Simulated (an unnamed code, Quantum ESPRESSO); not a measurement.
# H-GeGe-H chair, 1 layer in an electric field, part 3 of 6

How does H-GeGe-H chair, 1 layer respond to a gate-like field without added charge?

Quantum ESPRESSO 7.5; plane-wave DFT, PBE, GBRV ultrasoft pseudopotentials; geometry and cross-check by the unnamed code with PAW datasets.

So far. Step 3 (SCF with pw.x: no field): The run needed 11 iterations to bring the estimated error under 1e-09 Ry; the largest force on any atom, held or free, is 0.01 eV/Å. Step 4 (Potential by pp.x): The vacuum is flat to 0.1 meV/Å, so its level is well defined. Inside the slab the curve depends on the local part of the pseudopotentials; only the vacuum level has a meaning of its own.

**5. Bands along a path: no field**

The density is frozen and the levels are solved along a path.

The input, f0.bands.in:

```
&control
  prefix = 'f0.bands'
  outdir = './out'
  pseudo_dir = './pseudo'
  calculation = 'bands'
  tefield = .true.
  dipfield = .true.
/
&system
  ibrav = 0
  nat = 4
  ntyp = 2
  ecutwfc = 40
  ecutrho = 200
  occupations = 'smearing'
  smearing = 'fd'
  degauss = 0.004
  edir = 3
  emaxpos = 0.97
  eopreg = 0.04
  eamp = 0.0
  nbnd = 21
/
&electrons
  conv_thr = 1e-07
  mixing_beta = 0.4
  electron_maxstep = 120
  mixing_mode = 'local-TF'
/
ATOMIC_SPECIES
  H   1.0080  h_pbe_v1.4.uspp.F.UPF
  Ge  72.6300  ge_pbe_v1.4.uspp.F.UPF
CELL_PARAMETERS angstrom
  4.07103439621326 0.00000000000000 0.00000000000000
  -2.03551719810663 3.52561920680093 -0.00000000000000
  0.00000000000000 0.00000000000000 20.82000000000000
ATOMIC_POSITIONS crystal
  H   0.666666666667 0.333333333333 0.407809736513
  Ge  0.666666666667 0.333333333333 0.482334949000
  Ge  0.333333333333 0.666666666667 0.517665050931
  H   0.333333333333 0.666666666667 0.592190263555
K_POINTS crystal_b
4
  0.0000000000 0.0000000000 0.0000000000 14
  0.5000000000 0.0000000000 0.0000000000 14
  0.3333333333 0.3333333333 0.0000000000 14
  0.0000000000 0.0000000000 0.0000000000 1
```

Launch:

```console
> cp -r out/f0.save out/f0.bands.save
> cp out/f0.xml out/f0.bands.xml
> OMP_NUM_THREADS=1 mpirun -n 4 pw.x -nk 4 -in f0.bands.in > f0.bands.out
```

The log of the run:

```text
[banner, memory and clock lines left out]
Program PWSCF v.7.5 starts

          URL

     Presently no symmetry can be used with electric field

     Atomic positions and unit cell read from directory:
     ./out/f0.bands.save/

     G-vector sticks info

     bravais-lattice index     =            0
     lattice parameter (alat)  =       7.6931  a.u.
     unit-cell volume          =    2016.5895 (a.u.)^3
     number of atoms/cell      =            4
     number of atomic types    =            2
     number of electrons       =        30.00
     number of Kohn-Sham states=           21
     kinetic-energy cutoff     =      40.0000  Ry
     charge density cutoff     =     200.0000  Ry
     Exchange-correlation=  SLA  PW   PBX  PBC
                           (   1   4   3   4   0   0   0)

     celldm(1)=   7.693140  celldm(2)=   0.000000  celldm(3)=   0.000000
     celldm(4)=   0.000000  celldm(5)=   0.000000  celldm(6)=   0.000000

     crystal axes: (cart. coord. in units of alat)
               a(1) = (   1.000000   0.000000   0.000000 )
               a(2) = (  -0.500000   0.866025  -0.000000 )
               a(3) = (   0.000000   0.000000   5.114179 )

     reciprocal axes: (cart. coord. in units 2 pi/alat)
               b(1) = (  1.000000  0.577350 -0.000000 )
               b(2) = (  0.000000  1.154701  0.000000 )
               b(3) = ( -0.000000  0.000000  0.195535 )

     PseudoPot. # 1 for H  read from file:
     ./pseudo/h_pbe_v1.4.uspp.F.UPF
     Pseudo is Ultrasoft, Zval =  1.0
     Generated by new atomic code, or converted to UPF format
     Using radial grid of  615 points,  2 beta functions with:
                l(1) =   0
                l(2) =   0
     Q(r) pseudized with  8 coefficients,  rinner =    0.700

     PseudoPot. # 2 for Ge read from file:
     ./pseudo/ge_pbe_v1.4.uspp.F.UPF
     Pseudo is Ultrasoft + core correction, Zval = 14.0
     Generated by new atomic code, or converted to UPF format
     Using radial grid of  873 points,  6 beta functions with:
                l(1) =   0
                l(2) =   0
                l(3) =   1
                l(4) =   1
                l(5) =   2
                l(6) =   2
     Q(r) pseudized with  8 coefficients,  rinner =    1.400   1.400   1.400
                                                       1.400   1.400

     atomic species   valence    mass     pseudopotential
     H                 1.00     1.00800     H ( 1.00)
     Ge               14.00    72.63000     Ge( 1.00)

     No symmetry found

   Cartesian axes

     site n.     atom                  positions (alat units)
         1        H      tau(   1) = (   0.5000000   0.2886751   2.0856121  )
         2        Ge     tau(   2) = (   0.5000000   0.2886751   2.4667474  )
         3        Ge     tau(   3) = (  -0.0000000   0.5773503   2.6474319  )
         4        H      tau(   4) = (  -0.0000000   0.5773503   3.0285672  )

     number of k points=    43  Fermi-Dirac smearing, width (Ry)=  0.0040
                       cart. coord. in units 2pi/alat
        k(    1) = (   0.0000000   0.0000000   0.0000000), wk =   0.0465116
        k(    2) = (   0.0357143   0.0206197   0.0000000), wk =   0.0465116
        k(    3) = (   0.0714286   0.0412393   0.0000000), wk =   0.0465116
        k(    4) = (   0.1071429   0.0618590   0.0000000), wk =   0.0465116
        k(    5) = (   0.1428571   0.0824786   0.0000000), wk =   0.0465116
        k(    6) = (   0.1785714   0.1030983   0.0000000), wk =   0.0465116
        k(    7) = (   0.2142857   0.1237179   0.0000000), wk =   0.0465116
        k(    8) = (   0.2500000   0.1443376   0.0000000), wk =   0.0465116
        k(    9) = (   0.2857143   0.1649572   0.0000000), wk =   0.0465116
        k(   10) = (   0.3214286   0.1855769   0.0000000), wk =   0.0465116
        k(   11) = (   0.3571429   0.2061965   0.0000000), wk =   0.0465116
        k(   12) = (   0.3928571   0.2268162   0.0000000), wk =   0.0465116
        k(   13) = (   0.4285714   0.2474358   0.0000000), wk =   0.0465116
        k(   14) = (   0.4642857   0.2680555   0.0000000), wk =   0.0465116
        k(   15) = (   0.5000000   0.2886751   0.0000000), wk =   0.0465116
        k(   16) = (   0.4880952   0.3092948   0.0000000), wk =   0.0465116
        k(   17) = (   0.4761905   0.3299144   0.0000000), wk =   0.0465116
        k(   18) = (   0.4642857   0.3505341   0.0000000), wk =   0.0465116
        k(   19) = (   0.4523810   0.3711537   0.0000000), wk =   0.0465116
        k(   20) = (   0.4404762   0.3917734   0.0000000), wk =   0.0465116
        k(   21) = (   0.4285714   0.4123930   0.0000000), wk =   0.0465116
        k(   22) = (   0.4166667   0.4330127   0.0000000), wk =   0.0465116
        k(   23) = (   0.4047619   0.4536324   0.0000000), wk =   0.0465116
        k(   24) = (   0.3928571   0.4742520   0.0000000), wk =   0.0465116
        k(   25) = (   0.3809524   0.4948717   0.0000000), wk =   0.0465116
        k(   26) = (   0.3690476   0.5154913   0.0000000), wk =   0.0465116
        k(   27) = (   0.3571429   0.5361110   0.0000000), wk =   0.0465116
        k(   28) = (   0.3452381   0.5567306   0.0000000), wk =   0.0465116
        k(   29) = (   0.3333333   0.5773503   0.0000000), wk =   0.0465116
        k(   30) = (   0.3095238   0.5361110   0.0000000), wk =   0.0465116
        k(   31) = (   0.2857143   0.4948717   0.0000000), wk =   0.0465116
        k(   32) = (   0.2619048   0.4536324   0.0000000), wk =   0.0465116
        k(   33) = (   0.2380952   0.4123930   0.0000000), wk =   0.0465116
        k(   34) = (   0.2142857   0.3711537   0.0000000), wk =   0.0465116
        k(   35) = (   0.1904762   0.3299144   0.0000000), wk =   0.0465116
        k(   36) = (   0.1666667   0.2886751   0.0000000), wk =   0.0465116
        k(   37) = (   0.1428571   0.2474358   0.0000000), wk =   0.0465116
        k(   38) = (   0.1190476   0.2061965   0.0000000), wk =   0.0465116
        k(   39) = (   0.0952381   0.1649572   0.0000000), wk =   0.0465116
        k(   40) = (   0.0714286   0.1237179   0.0000000), wk =   0.0465116
        k(   41) = (   0.0476190   0.0824786   0.0000000), wk =   0.0465116
        k(   42) = (   0.0238095   0.0412393   0.0000000), wk =   0.0465116
        k(   43) = (   0.0000000   0.0000000   0.0000000), wk =   0.0465116

     Dense  grid:    96381 G-vectors     FFT dimensions: (  36,  36, 180)

     Smooth grid:    68955 G-vectors     FFT dimensions: (  32,  32, 160)

     The potential is recalculated from file :
     ./out/f0.bands.save/charge-density

     negative rho (up, down):  2.064E-04 0.000E+00

     Adding external electric field

     Computed dipole along edir(3) :
[...]
-26.9047 -26.8829 -26.8361 -26.7880 -26.7596 -26.6943 -26.6849 -26.6645
   -26.6343 -26.6025 -12.3305 -10.3197  -6.4455  -5.6063  -4.3311  -0.9305
     1.0319   1.8426   3.2893   3.6842   3.9905

          k = 0.4643 0.2681 0.0000 (  8612 PWs)   bands (ev):

   -26.9053 -26.8818 -26.8385 -26.7884 -26.7582 -26.6919 -26.6857 -26.6618
   -26.6376 -26.6020 -12.1821 -10.4873  -6.4561  -5.6354  -4.3697  -0.9444
     0.9630   1.8458   3.5875   3.7068   4.2379

          k = 0.5000 0.2887 0.0000 (  8598 PWs)   bands (ev):

   -26.9056 -26.8814 -26.8393 -26.7885 -26.7577 -26.6911 -26.6859 -26.6606
   -26.6391 -26.6019 -12.1242 -10.5523  -6.4581  -5.6459  -4.3827  -0.9487
     0.9390   1.8463   3.7133   3.9006   3.9265

          k = 0.4881 0.3093 0.0000 (  8600 PWs)   bands (ev):

   -26.9063 -26.8807 -26.8394 -26.7882 -26.7577 -26.6914 -26.6861 -26.6605
   -26.6395 -26.6014 -12.1197 -10.5548  -6.4553  -5.6470  -4.4130  -0.9033
     0.9427   1.8491   3.5959   3.9312   4.0013

          k = 0.4762 0.3299 0.0000 (  8616 PWs)   bands (ev):

   -26.9082 -26.8788 -26.8395 -26.7872 -26.7574 -26.6925 -26.6865 -26.6604
   -26.6405 -26.6001 -12.1061 -10.5625  -6.4471  -5.6503  -4.4988  -0.7725
     0.9538   1.8577   3.4077   3.9452   4.1412

          k = 0.4643 0.3505 0.0000 (  8610 PWs)   bands (ev):

   -26.9108 -26.8761 -26.8397 -26.7856 -26.7570 -26.6942 -26.6871 -26.6603
   -26.6421 -26.5982 -12.0836 -10.5758  -6.4334  -5.6559  -4.6274  -0.5691
     0.9722   1.8722   3.2073   3.9685   4.2662

          k = 0.4524 0.3712 0.0000 (  8624 PWs)   bands (ev):

   -26.9137 -26.8732 -26.8400 -26.7833 -26.7565 -26.6967 -26.6879 -26.6601
   -26.6438 -26.5958 -12.0522 -10.5950  -6.4143  -5.6638  -4.7836  -0.3090
     0.9978   1.8931   3.0052   4.0009   4.3741

          k = 0.4405 0.3918 0.0000 (  8634 PWs)   bands (ev):

   -26.9166 -26.8702 -26.8404 -26.7804 -26.7558 -26.6998 -26.6890 -26.6598
   -26.6456 -26.5933 -12.0118 -10.6210  -6.3901  -5.6743  -4.9540  -0.0071
     1.0304   1.9215   2.8065   4.0422   4.4690

          k = 0.4286 0.4124 0.0000 (  8630 PWs)   bands (ev):

   -26.9194 -26.8672 -26.8409 -26.7769 -26.7549 -26.7035 -26.6902 -26.6595
   -26.6472 -26.5908 -11.9627 -10.6544  -6.3608  -5.6875  -5.1275   0.3225
     1.0698   1.9600   2.6153   4.0919   4.5554

          k = 0.4167 0.4330 0.0000 (  8612 PWs)   bands (ev):

   -26.9221 -26.8644 -26.8415 -26.7730 -26.7539 -26.7077 -26.6916 -26.6592
   -26.6487 -26.5885 -11.9048 -10.6961  -6.3267  -5.7036  -5.2961   0.6649
     1.1157   2.0144   2.4344   4.1492   4.6370

          k = 0.4048 0.4536 0.0000 (  8612 PWs)   bands (ev):

   -26.9244 -26.8619 -26.8422 -26.7686 -26.7528 -26.7123 -26.6930 -26.6588
   -26.6500 -26.5863 -11.8383 -10.7471  -6.2882  -5.7227  -5.4534   0.9989
     1.1674   2.0983   2.2663   4.2126   4.7144

          k = 0.3929 0.4743 0.0000 (  8618 PWs)   bands (ev):

   -26.9265 -26.8595 -26.8431 -26.7640 -26.7515 -26.7172 -26.6946 -26.6585
   -26.6511 -26.5844 -11.7634 -10.8080  -6.2458  -5.7449  -5.5949   1.2245
     1.2899   2.1131   2.2393   4.2786   4.7790

          k = 0.3810 0.4949 0.0000 (  8604 PWs)   bands (ev):

   -26.9282 -26.8573 -26.8440 -26.7592 -26.7501 -26.7223 -26.6961 -26.6580
   -26.6521 -26.5828 -11.6801 -10.8794  -6.2002  -5.7703  -5.7167   1.2858
     1.4977   1.9766   2.4706   4.3387   4.7493

          k = 0.3690 0.5155 0.0000 (  8614 PWs)   bands (ev):

   -26.9295 -26.8552 -26.8452 -26.7544 -26.7486 -26.7275 -26.6975 -26.6575
   -26.6530 -26.5816 -11.5889 -10.9615  -6.1530  -5.8154  -5.7989   1.3495
     1.6160   1.8590   2.7905   4.3723   4.5536

          k = 0.3571 0.5361 0.0000 (  8602 PWs)   bands (ev):

   -26.9304 -26.8533 -26.8465 -26.7498 -26.7470 -26.7327 -26.6987 -26.6570
   -26.6538 -26.5807 -11.4899 -11.0543  -6.1083  -5.8861  -5.8304   1.4118
     1.6727   1.7639   3.1598   4.3203   4.3546

          k = 0.3452 0.5567 0.0000 (  8638 PWs)   bands (ev):

   -26.9310 -26.8515 -26.8480 -26.7457 -26.7453 -26.7378 -26.6996 -26.6563
   -26.6547 -26.5802 -11.3834 -11.1573  -6.0767  -5.9179  -5.8646   1.4631
     1.6920   1.7003   3.5338   4.0814   4.2986

          k = 0.3333 0.5774 0.0000 (  8634 PWs)   bands (ev):

   -26.9312 -26.8497 -26.8497 -26.7439 -26.7423 -26.7423 -26.6999 -26.6555
   -26.6555 -26.5800 -11.2699 -11.2699  -6.0685  -5.9011  -5.9011   1.4834
     1.6866   1.6866   3.8449   3.8449   4.2564

          k = 0.3095 0.5361 0.0000 (  8614 PWs)   bands (ev):

   -26.9304 -26.8536 -26.8462 -26.7518 -26.7396 -26.7386 -26.6984 -26.6574
   -26.6534 -26.5807 -11.5188 -11.0236  -6.0601  -5.9778  -5.7883   1.4517
     1.6248   1.7775   3.3954   3.8649   4.4752

          k = 0.2857 0.4949 0.0000 (  8608 PWs)   bands (ev):

   -26.9284 -26.8581 -26.8425 -26.7595 -26.7392 -26.7357 -26.6943 -26.6595
   -26.6504 -26.5825 -11.7902 -10.7561  -6.0529  -6.0038  -5.6399   1.4428
     1.5180   1.8722   3.0040   3.6058   4.2659

          k = 0.2619 0.4536 0.0000 (  8612 PWs)   bands (ev):

   -26.9252 -26.8630 -26.8386 -26.7659 -26.7430 -26.7320 -26.6892 -26.6621
   -26.6463 -26.5854 -12.0725 -10.4745  -6.1154  -5.9044  -5.4669   1.3884
     1.4827   1.8644   2.7240   3.3207   3.9434

          k = 0.2381 0.4124 0.0000 (  8640 PWs)   bands (ev):

   -26.9210 -26.8680 -26.8343 -26.7711 -26.7485 -26.7287 -26.6846 -26.6648
   -26.6413 -26.5890 -12.3547 -10.1892  -6.1504  -5.7845  -5.2635   1.2527
     1.5551   1.6925   2.5887   3.0501   3.6999

          k = 0.2143 0.3712 0.0000 (  8632 PWs)   bands (ev):

   -26.9162 -26.8728 -26.8297 -26.7754 -26.7549 -26.7264 -26.6808 -26.6674
   -26.6360 -26.5931 -12.6279  -9.9136  -6.1395  -5.6668  -5.0225   1.1224
     1.4003   1.6463   2.5247   2.8093   3.4883

          k = 0.1905 0.3299 0.0000 (  8624 PWs)   bands (ev):

   -26.9108 -26.8768 -26.8248 -26.7791 -26.7617 -26.7257 -26.6774 -26.6691
   -26.6310 -26.5975 -12.8850  -9.6642  -6.0622  -5.5658  -4.7442   1.0051
     1.0922   1.6750   2.5010   2.5978   3.1851

          k = 0.1667 0.2887 0.0000 (  8602 PWs)   bands (ev):

   -26.9052 -26.8798 -26.8199 -26.7825 -26.7688 -26.7268 -26.6741 -26.6693
   -26.6268 -26.6020 -13.1206  -9.4565  -5.8992  -5.4866  -4.4374   0.7820
     0.9078   1.6146   2.4049   2.5419   2.9332

          k = 0.1429 0.2474 0.0000 (  8604 PWs)   bands (ev):

   -26.8994 -26.8816 -26.8151 -26.7863 -26.7758 -26.7296 -26.6706 -26.6679
   -26.6239 -26.6065 -13.3307  -9.3004  -5.6387  -5.4283  -4.1164   0.4740
     0.8391   1.4898   2.2208   2.6038   2.7287

          k = 0.1190 0.2062 0.0000 (  8599 PWs)   bands (ev):

   -26.8937 -26.8822 -26.8110 -26.7905 -26.7823 -26.7334 -26.6666 -26.6649
   -26.6224 -26.6111 -13.5123  -9.1956  -5.3879  -5.2804  -3.7988   0.1577
     0.8090   1.3466   2.0460   2.5594   2.6140

          k = 0.0952 0.1650 0.0000 (  8609 PWs)   bands (ev):

   -26.8883 -26.8816 -26.8080 -26.7954 -26.7878 -26.7372 -26.6622 -26.6610
   -26.6224 -26.6156 -13.6632  -9.1331  -5.3618  -4.8349  -3.5039  -0.1893
     0.8271   1.2126   1.8870   2.3603   2.4140

          k = 0.0714 0.1237 0.0000 (  8645 PWs)   bands (ev):

   -26.8834 -26.8800 -26.8070 -26.8006 -26.7913 -26.7405 -26.6574 -26.6565
   -26.6237 -26.6202 -13.7820  -9.1002  -5.3462  -4.3207  -3.2517  -0.5958
     0.8980   1.1008   1.7482   1.8814   2.2878

          k = 0.0476 0.0825 0.0000 (  8649 PWs)   bands (ev):

   -26.8794 -26.8781 -26.8081 -26.8055 -26.7926 -26.7428 -26.6525 -26.6521
   -26.6259 -26.6245 -13.8675  -9.0853  -5.3378  -3.7631  -3.0596  -1.0758
     1.0153   1.0177   1.5182   1.6282   2.1820

          k = 0.0238 0.0412 0.0000 (  8669 PWs)   bands (ev):

   -26.8767 -26.8764 -26.8098 -26.8092 -26.7925 -26.7442 -26.6484 -26.6483
   -26.6284 -26.6281 -13.9191  -9.0798  -5.3338  -3.2142  -2.9402  -1.5866
     0.9666   1.1528   1.3042   1.5217   2.1056

          k = 0.0000 0.0000 0.0000 (  8677 PWs)   bands (ev):

   -26.8757 -26.8757 -26.8105 -26.8105 -26.7924 -26.7446 -26.6467 -26.6467
   -26.6296 -26.6296 -13.9364  -9.0785  -5.3326  -2.8997  -2.8997  -1.8909
     0.9493   1.2349   1.2349   1.4583   2.0764

     XML data file, pseudopotentials, collected wavefunctions

[key lines of the parts left out:]
Dipole field          0.0000 Ry au,
```

Band numbers count within the set of bands kept for display. Electronic bands along the path, in eV, zero at the highest filled level of the SCF mesh; v1 is the highest filled band, c1 the lowest empty one:

```csv
point,v4,v3,v2,v1,c1,c2,c3,c4
Γ,-6.18,-2.43,0.00,0.00,1.01,3.85,4.13,4.13
halfway,-6.42,-2.89,-2.49,-0.89,2.27,4.33,4.47,5.45
M,-7.65,-3.56,-2.75,-1.48,1.95,3.84,4.75,6.61
halfway,-7.80,-3.43,-2.80,-2.40,3.56,4.02,4.91,5.33
K,-8.37,-3.17,-3.00,-3.00,4.38,4.59,4.59,6.74
halfway,-6.56,-3.00,-2.59,-1.54,3.68,3.81,4.51,5.30
Γ,-6.18,-2.43,0.00,0.00,1.01,3.85,4.13,4.13
```

The electronic bands as a text plot (rows in eV, shown from -8.0 to 5.0 only):

```
    4.7 |+ ++++++  +++++++++++++++++  ++++++++++++++++  ++++++  +
    4.2 |++++++++++++++++++     ++++++++++++++++++++  +++++++++++
    3.6 |++                +++++   +                +++++++++ +++
    3.1 |                        ++                     +
    2.5 |     +++++             +                        ++++
    2.0 |    +     +++++++++++++                             +
    1.5 | +++                                                 ++
    0.9 |+                                                      +
    0.4 |
   -0.2 |*******                                           ******
   -0.7 |  **   ****                                    ***  *
   -1.2 |    *      **********                        **   **
   -1.8 |     **              ***                  ***   **
   -2.3 |**************          ****         ***** *************
   -2.9 |        ***   *********************************
   -3.4 |           ********************************
   -3.9 |
   -4.5 |
   -5.0 |
   -5.6 |
   -6.1 |**********                                     *********
   -6.6 |          ****                            *****
   -7.2 |              ****                    ****
   -7.7 |                  ***********      ***
         Γ                   M           K                      Γ
```

Along this path the valence top lies at Γ and the conduction bottom at Γ.

(Continued in part 4 of 6.)

[Logs are printed without paths, hosts, clocks, repeated set-up lines and the standing remarks that a program may print on its own settings, such as how far it seeks lower states.]

[Hosts, paths, dates, database ids (printed as entryN), source tags and the programs' standing remarks are cut or masked in the printed files.]

[Maps of the electrostatic potential energy from the unnamed code leave out the sawtooth potential of an applied field or a dipole correction, so their vacuum need not be flat; planar profiles and work functions include it.]
